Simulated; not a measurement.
# F-CC-F chair monolayer in a perpendicular field, part 3 of 3

Wanted: the out-of-plane response of the F-CC-F chair monolayer. A positive field points along +c.

Plane-wave DFT, LDA, built-in PAW.

So far. Step 7 (Atoms held, field 0.2 V/Å): The dipole is 0.0214 e·Å, and the gap 3.062 eV. Step 8 (Single point, field 0.3 V/Å): The dipole is 0.0321 e·Å, and the gap 3.060 eV.

**9. Response, atoms held**

This step: plane-wave DFT, LDA, built-in PAW; response to a field along the normal, atoms held.

The dipoles give the slope, and the difference of two potentials shows where the field is screened.

This step gave:

- equivalent conductor thickness p/(ε₀AE): 3.432 Å
- distance between the outer atoms: 3.198 Å

Dipole of the cell against applied field:

| applied field (V/Å) | dipole of the cell (e·Å) |
| --- | --- |
| -0.050 | -0.00536 |
| 0.000 | -1.6e-7 |
| 0.050 | 0.00536 |
| 0.100 | 0.0107 |
| 0.200 | 0.0214 |
| 0.300 | 0.0321 |

Local field over the applied field, running mean. From the potentials at -0.05 and 0.05 V/Å; running mean over 2.5 Å. Table of local field over applied field by z:

| z (Å) | local field over applied field |
| --- | --- |
| 4.5 | 1.000 |
| 5.0 | 1.000 |
| 5.5 | 1.000 |
| 6.0 | 0.998 |
| 6.5 | 0.991 |
| 7.0 | 0.961 |
| 7.5 | 0.871 |
| 8.0 | 0.733 |
| 8.5 | 0.586 |
| 9.0 | 0.449 |
| 9.5 | 0.295 |
| 10.0 | 0.228 |
| 10.5 | 0.222 |
| 11.0 | 0.225 |
| 11.5 | 0.252 |
| 12.0 | 0.387 |
| 12.5 | 0.532 |
| 13.0 | 0.674 |
| 13.5 | 0.818 |
| 14.0 | 0.935 |
| 14.5 | 0.984 |
| 15.0 | 0.997 |
| 15.5 | 0.999 |
| 16.0 | 1.000 |
| 16.5 | 1.000 |
| 17.0 | 1.000 |

Electrons, planar mean, per unit field. Induced electron density against z:

| z (Å) | induced electron density (e/Å³ per V/Å) |
| --- | --- |
| 4.12 | -4.3e-7 |
| 4.42 | -4.2e-7 |
| 4.86 | 5.0e-7 |
| 5.15 | 6.1e-7 |
| 5.59 | 4.3e-7 |
| 5.89 | 1.9e-6 |
| 6.18 | 6.1e-6 |
| 6.62 | 3.0e-5 |
| 6.92 | 8.1e-5 |
| 7.21 | 2.1e-4 |
| 7.65 | 8.4e-4 |
| 7.95 | 0.00187 |
| 8.39 | 0.00429 |
| 8.69 | 0.00386 |
| 8.98 | 1.7e-4 |
| 9.42 | 1.6e-4 |
| 9.72 | -0.00117 |
| 10.01 | 6.4e-4 |
| 10.45 | 0.00342 |
| 10.75 | -0.00342 |
| 11.19 | -6.4e-4 |
| 11.48 | 0.00117 |
| 11.78 | -1.6e-4 |
| 12.22 | -1.7e-4 |
| 12.51 | -0.00386 |
| 12.81 | -0.00429 |
| 13.25 | -0.00187 |
| 13.54 | -8.4e-4 |
| 13.98 | -2.1e-4 |
| 14.28 | -8.1e-5 |
| 14.57 | -3.0e-5 |
| 15.02 | -6.1e-6 |
| 15.31 | -1.9e-6 |
| 15.60 | -4.3e-7 |
| 16.05 | -6.1e-7 |
| 16.34 | -5.0e-7 |
| 16.78 | 4.2e-7 |
| 17.08 | 4.3e-7 |

The smaller of the gaps on the path and on the k-mesh, counted as 0 under 0.03 eV; in a wide-gap layer a fall can come from a state in the tilted vacuum. The gap stays at 3.06 eV for applied field from -0.05 to 0.3 V/Å.

By hand: between -0.05 and 0.05 V/Å the dipole changes by 0.01071 e·Å, a slope of 0.1071 e·Å²/V. A perfect conductor of thickness t has p = ε₀AEt, so t = 180.95 × 0.1071 / 5.648 = 3.43 Å (e/ε₀ = 180.95 V·Å, A in Å²).

The induced dipole is that of a conductor 3.43 Å thick.

**10. The same run with other settings**

This step: plane-wave DFT, LDA, built-in PAW.

An input spoilt on purpose, to show how the run answers: it repeats the earlier run at 0.05 V/Å with efield.ramp_width from 0.06 to 0.9, and scf.max_iter set to 50.

input.yaml

```yaml
crystal:
  lattice:
    - [2.5537322869, 0.0, 0.0]
    - [-1.2768661434, 2.2115970349, 0.0]
    - [0.0, 0.0, 21.1977106281]
  atoms:
    - { symbol: F, position: [0.6666666667, 0.3333333333, 0.4245741513] }
    - { symbol: C, position: [0.6666666667, 0.3333333333, 0.488376379] }
    - { symbol: C, position: [0.3333333333, 0.6666666667, 0.511623621] }
    - { symbol: F, position: [0.3333333333, 0.6666666667, 0.5754258487] }
kpoints:
  mp_grid: { grid: [24, 24, 1] }
  band_path:
    path: [[0, 0, 0], [0.5, 0, 0], [0.33333333, 0.33333333, 0], [0, 0, 0]]
    npoints: 16
hamiltonian:
  xc: lda
scf:
  occupations: { method: fermi_dirac, width: 0.05 }
  convergence: { dr2_threshold: 1.0e-10 }
  max_iter: 50
efield:
  axis: 3
  dipole_correction: true
  ramp_position: 0.97
  ramp_width: 0.9
  amplitude: 0.05
output:
  write_potential: true
  write_density: true
  volumetric_format: npy
```

Run with:

```console
$ dft run input.yaml --threads 2 --pin off --max-ram 3072MiB --backend cpu --events-out ev --progress --plain --runs-dir out
```

Numbers of over 12 decimals in the logs are rounded to 6 here.

The program printed:

```text
Engine: dft, x86_64-unknown-linux-gnu
Pseudopotentials: kind: paw
Pseudopotential: F, paw, valence charge 7, recommended cutoff 420 eV (normal), F.paw
Pseudopotential: C, paw, valence charge 4, recommended cutoff 420 eV (normal), C.paw
Functional definition: SPW92
  exchange = slater_x
  correlation = pw_c
Crystal: 4 atoms, lattice volume = 119.721 Å³
Basis set: ecut = 420 eV, 2381 PW (Γ)
Bands: 15, of which v1, the nominal top of the filled ones, is band 11 counted from 1 (10 counted from 0)
Symmetry: 6 space group operations
k-points: 61 of 576 (time reversal used)
Non-local potential: F, projectors of the file, l = 0: 2, l = 1: 2, l = 2: 1
Non-local potential: C, projectors of the file, l = 0: 2, l = 1: 2, l = 2: 1
PAW form: soft (Blöchl's): semilocal exchange-correlation on the pseudo side does not see the compensation charge
PAW frozen core: F, regenerated for the run's functional, and the local potential with it (the file was generated under x = pbe(κ = 0.804, μ = 0.219515), c = pbe(β = 0.066725))
PAW frozen core: C, regenerated for the run's functional, and the local potential with it (the file was generated under x = pbe(κ = 0.804, μ = 0.219515), c = pbe(β = 0.066725))
PAW one-centre angular grid: F, 110 points (default); XC on 64 Gauss nodes
PAW one-centre angular grid: C, 110 points (default); XC on 64 Gauss nodes
Initial density: superposition of atomic densities (neutral atoms: chi_scale 0, normalization atom, screened)
Initial wavefunctions: pseudopotential atomic-orbital guess
Functional: x = slater, c = lda
Error: efield: ion 0 (F) at fractional coordinate 0.4246 along the field axis lies inside the sawtooth ramp with 2 of the planes that the density is read on at each end, [0.9561, 0.8839] — the ramp must sit in vacuum (an ion there feels the fictitious reversed slope); set or move the ramp (efield.ramp_position / ramp_width) or move the geometry
```

Run time: 0.25 s. Hardware: 2 threads of AMD EPYC 9R45, shared host; peak memory 0.26 GiB.

The program refused the input before any cycle.

The program's message: “Error: efield: ion 0 (F) at fractional coordinate 0.4246 along the field axis lies inside the sawtooth ramp with 2 of the planes that the density is read on at each end, [0.9561, 0.8839] — the ramp mu …”

The fault put into the input: a ramp so wide that it reaches the atoms.

**11. The same run with other settings**

An input spoilt on purpose, to show how the run answers: it repeats the earlier run at 0.05 V/Å with efield.ramp_width from 0.06 to 0.9, and scf.max_iter set to 100.

Changes to input.yaml since step 10:

```diff
@@ -20,3 +20,3 @@
   convergence: { dr2_threshold: 1.0e-10 }
-  max_iter: 50
+  max_iter: 100
 efield:
```

The program printed:

```text
Engine: dft, x86_64-unknown-linux-gnu
Pseudopotentials: kind: paw
Pseudopotential: F, paw, valence charge 7, recommended cutoff 420 eV (normal), F.paw
Pseudopotential: C, paw, valence charge 4, recommended cutoff 420 eV (normal), C.paw
Functional definition: SPW92
  exchange = slater_x
  correlation = pw_c
Crystal: 4 atoms, lattice volume = 119.721 Å³
Basis set: ecut = 420 eV, 2381 PW (Γ)
Bands: 15, of which v1, the nominal top of the filled ones, is band 11 counted from 1 (10 counted from 0)
Symmetry: 6 space group operations
k-points: 61 of 576 (time reversal used)
Non-local potential: F, projectors of the file, l = 0: 2, l = 1: 2, l = 2: 1
Non-local potential: C, projectors of the file, l = 0: 2, l = 1: 2, l = 2: 1
PAW form: soft (Blöchl's): semilocal exchange-correlation on the pseudo side does not see the compensation charge
PAW frozen core: F, regenerated for the run's functional, and the local potential with it (the file was generated under x = pbe(κ = 0.804, μ = 0.219515), c = pbe(β = 0.066725))
PAW frozen core: C, regenerated for the run's functional, and the local potential with it (the file was generated under x = pbe(κ = 0.804, μ = 0.219515), c = pbe(β = 0.066725))
PAW one-centre angular grid: F, 110 points (default); XC on 64 Gauss nodes
PAW one-centre angular grid: C, 110 points (default); XC on 64 Gauss nodes
Initial density: superposition of atomic densities (neutral atoms: chi_scale 0, normalization atom, screened)
Initial wavefunctions: pseudopotential atomic-orbital guess
Functional: x = slater, c = lda
Error: efield: ion 0 (F) at fractional coordinate 0.4246 along the field axis lies inside the sawtooth ramp with 2 of the planes that the density is read on at each end, [0.9561, 0.8839] — the ramp must sit in vacuum (an ion there feels the fictitious reversed slope); set or move the ramp (efield.ramp_position / ramp_width) or move the geometry
```

Wall time 0.33 s (2 threads); peak memory 0.25 GiB.

The input was rejected at the start.

The program's message: “Error: efield: ion 0 (F) at fractional coordinate 0.4246 along the field axis lies inside the sawtooth ramp with 2 of the planes that the density is read on at each end, [0.9561, 0.8839] — the ramp mu …”

The fault put into the input: a ramp so wide that it reaches the atoms.

**12. Summary of results**

```
gap without field                          : 3.06 eV
ionisation energy, upper face              : 7.82 eV
electron affinity, upper face              : 4.76 eV
equivalent conductor thickness, atoms held : 3.43 Å
```

**Reading.** The induced dipole equals that of a perfect conductor 3.43 Å thick, while the outer atoms lie 3.20 Å apart; an out-of-plane ε follows only once a thickness t is chosen, by 1 − 1/ε = 3.43 Å / t. The gap stays within 0.01 eV of 3.06 eV over the fields run, up to 0.3 V/Å in size. Semilocal functionals give gaps that are too small, and excitons are not included.

[Logs are printed without paths, hosts, clocks, repeated set-up lines and the standing remarks that a program may print on its own settings, such as how far it seeks lower states.]

[Hosts, paths, dates, database ids (printed as entryN), source tags and the programs' standing remarks are cut or masked in the printed files.]

[Maps of the electrostatic potential energy from the program leave out the sawtooth potential of an applied field or a dipole correction, so their vacuum need not be flat; planar profiles and work functions include it.]
